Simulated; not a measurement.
# 2H-VSeTe monolayer in a perpendicular field, part 2 of 2

Wanted: the out-of-plane response of the 2H-VSeTe monolayer. A positive field points along +c.

Plane-wave DFT, PBE+U-D3(BJ), built-in PAW.

So far. Step 9 (Field on, atoms free, field 0.1 V/Å): The dipole is -0.0185 e·Å, 0.0341 e·Å from its value without field. Step 10 (Relaxing in the field, field -0.1 V/Å): The dipole is -0.0884 e·Å, -0.0358 e·Å from its value without field.

**11. Response, atoms relaxed**

This step: plane-wave DFT, PBE+U-D3(BJ), built-in PAW; response to a field along the normal, atoms relaxed.

The same analysis on the two relaxed runs holds the ionic part too; their mesh is coarser, so small differences from the held value can come from that.

This step gave:

```yaml
equivalent_conductor_thickness_p_eps_0ae: 6.048 Å
distance_between_the_outer_atoms: 3.557 Å
```

The dipole of the cell by applied field:

| applied field (V/Å) | dipole of the cell (e·Å) |
| --- | --- |
| -0.1000 | -0.0884 |
| 0.1000 | -0.0185 |

Table of total moment by applied field:

| applied field (V/Å) | total moment (μB) |
| --- | --- |
| -0.1000 | 1.99 |
| 0.1000 | 1.99 |

Local field over the applied field, running mean. From the potentials at -0.1 and 0.1 V/Å; running mean over 2.5 Å. Table of local field over applied field by z:

| z (Å) | local field over applied field |
| --- | --- |
| 4.5 | 0.997 |
| 5.0 | 0.991 |
| 5.5 | 0.976 |
| 6.0 | 0.940 |
| 6.5 | 0.865 |
| 7.0 | 0.728 |
| 7.5 | 0.524 |
| 8.0 | 0.383 |
| 8.5 | 0.183 |
| 9.0 | 0.0555 |
| 9.5 | 0.0161 |
| 10.0 | 0.0409 |
| 10.5 | -0.0113 |
| 11.0 | 0.0324 |
| 11.5 | 0.0535 |
| 12.0 | 0.0764 |
| 12.5 | 0.131 |
| 13.0 | 0.273 |
| 13.5 | 0.440 |
| 14.0 | 0.612 |
| 14.5 | 0.763 |
| 15.0 | 0.892 |
| 15.5 | 0.959 |
| 16.0 | 0.986 |
| 16.5 | 0.995 |
| 17.0 | 0.999 |
| 17.5 | 1.000 |

The induced electron density oscillates, so the rows of the table below give means over windows of 1.58 Å about each position, cut where the curve ends. Its maxima inside the range that stand out by 2 % of the span (Å: e/Å³ per V/Å): 7.6: 0.00264, 9.3: 0.0121, 10.8: 0.0028, 12.4: 0.0131. Its minima: 8.6: -0.0106, 10.2: 7.6e-4, 11.4: -7.7e-4, 12.8: -0.0155.

Electrons, planar mean, per unit field. Table of induced electron density by z; means over each step:

| z (Å) | induced electron density (e/Å³ per V/Å) |
| --- | --- |
| 4.81 | 4.0e-5 |
| 6.39 | 8.0e-4 |
| 7.97 | -0.00127 |
| 9.55 | 0.00379 |
| 11.13 | 0.00105 |
| 12.71 | -0.00198 |
| 14.29 | -0.00231 |
| 15.87 | -1.3e-4 |
| 17.45 | -5.6e-6 |

The induced dipole is that of a conductor 6.05 Å thick.

**12. The same run with other settings: efield.ramp_width = 0.15 and efield.amplitude = 0.02**

This step: plane-wave DFT, PBE+U-D3(BJ), built-in PAW.

A run with a changed input: it repeats the earlier run at 0.1 V/Å with efield.ramp_width from 0.06 to 0.15 and efield.amplitude from 0.1 to 0.02.

input.yaml reads:

```yaml
crystal:
  lattice:
    - [3.5733621162, 0.1615563561, 0.0]
    - [-1.6467691496, 2.8522878354, 0.0]
    - [0.0, 0.0, 21.5561522247]
  atoms:
    - { symbol: Te, position: [0.3413622611, 0.6706811306, 0.4175142162], spin: -0.1 }
    - { symbol: V, position: [-0.0115352652, -0.0057676326, 0.5112127893], spin: 2.04 }
    - { symbol: Se, position: [0.3368396708, 0.6684198354, 0.5824857838], spin: -0.21 }
magnetization:
  spin_polarized: true
kpoints:
  mp_grid: { grid: [18, 18, 1] }
  band_path:
    path: [[0, 0, 0], [0.5, 0, 0], [0.33333333, 0.33333333, 0], [0, 0, 0]]
    npoints: 16
hamiltonian:
  xc: pbe
  dispersion: d3bj
  hubbard: { sites: [{ species: V, l: d, u_eff: 3.0 }] }
scf:
  occupations: { method: fermi_dirac, width: 0.05 }
  convergence: { dr2_threshold: 1.0e-10 }
efield:
  axis: 3
  dipole_correction: true
  ramp_position: 0.97
  ramp_width: 0.15
  amplitude: 0.02
output:
  write_potential: true
  write_density: true
  volumetric_format: npy
```

Launch:

```console
> dft run input.yaml --threads 4 --pin off --max-ram 6144MiB --backend cpu --events-out ev --progress --plain --runs-dir out
```

Elapsed: 1.8 min, on 4 threads of AMD EPYC 9R45, shared host; peak memory 4.3 GiB.

This step gave:

* energy at zero smearing: -15361.0076 eV
* total moment: 1.978 μB
* site moments: -0.1074, 2.041, -0.2061 μB
* dipole along the normal: -0.04560 e·Å

Deep bands are left out, so band numbers here count from the lowest band kept and differ from the log's. The electronic bands at the labelled points (eV, zero at the Fermi level; # counts the bands kept):

| point | up #5 | up #6 | up #7 | up #8 | down #3 | down #4 | down #5 | down #6 |
| --- | --- | --- | --- | --- | --- | --- | --- | --- |
| Γ | -0.64 | -0.41 | -0.39 | 2.44 | -0.64 | 0.22 | 0.86 | 2.01 |
| halfway | -1.86 | -0.79 | -0.74 | 0.85 | -2.17 | -1.33 | -0.02 | 1.40 |
| (1/2,0,0) | -1.30 | -1.12 | -1.11 | 0.82 | -2.79 | -1.10 | -0.30 | 0.99 |
| halfway | -1.81 | -1.32 | -1.05 | -0.24 | -2.62 | -1.46 | -1.18 | -0.93 |
| (1/3,1/3,0) | -2.71 | -1.23 | -0.70 | -0.63 | -3.26 | -2.71 | -2.30 | -0.66 |
| halfway | -1.68 | -1.32 | -0.60 | 0.56 | -2.12 | -1.30 | -0.84 | -0.34 |
| Γ | -0.64 | -0.41 | -0.39 | 2.44 | -0.64 | 0.22 | 0.86 | 2.01 |

| quantity | this run | earlier run | difference |
| --- | --- | --- | --- |
| dipole along the normal (e·Å) | -0.04560 | -0.01761 | -0.028 |
| total moment (μB) | 1.978 | 1.977 | 0.0016 |

The applied field differs, and the slope found earlier predicts a dipole of -0.0456 e·Å; this run gives -0.0456 e·Å, in line with it.

**13. The same run with other settings**

An input spoilt on purpose, to show how the run answers: it repeats the earlier run at 0.1 V/Å with efield.amplitude from 0.1 to 0 and efield.dipole_correction from true to false, and scf.max_iter set to 80.

input.yaml, as its differences from that of step 12:

```diff
@@ -23,8 +23,9 @@
   convergence: { dr2_threshold: 1.0e-10 }
+  max_iter: 80
 efield:
   axis: 3
-  dipole_correction: true
+  dipole_correction: false
   ramp_position: 0.97
-  ramp_width: 0.15
-  amplitude: 0.02
+  ramp_width: 0.06
+  amplitude: 0
 output:
```

Elapsed: 0.03 s, on 4 threads; peak memory 0.04 GiB.

The program refused the input before any cycle.

The program's message: “Error: invalid value for `efield.amplitude`: is zero with dipole_correction: false — the section would apply nothing; set a non-zero amplitude, enable dipole_correction, or remove the block”

The fault put into the input: a field block that applies nothing.

**14. Results**

| Property | Result |
| --- | --- |
| gap without field | none |
| work function, upper face | 5.92 eV |
| step between the vacuum levels | 0.910 eV |
| equivalent conductor thickness, atoms held | 6.05 Å |
| equivalent conductor thickness, atoms relaxed | 6.05 Å |

The induced dipole equals that of a perfect conductor 6.05 Å thick, while the outer atoms lie 3.56 Å apart. The two faces differ: the vacuum level above lies 0.91 eV higher than the one below. There is no gap over 0.03 eV, with or without the field. The magnetic order is the one reached from the typed start; other orders were not compared. Spin-orbit coupling is left out, which matters for the bands of elements this heavy.

[Logs are printed without paths, hosts, clocks, repeated set-up lines and the standing remarks that a program may print on its own settings, such as how far it seeks lower states.]

[Hosts, paths, dates, database ids (printed as entryN), source tags and the programs' standing remarks are cut or masked in the printed files.]

[Maps of the electrostatic potential energy from the program leave out the sawtooth potential of an applied field or a dipole correction, so their vacuum need not be flat; planar profiles and work functions include it.]
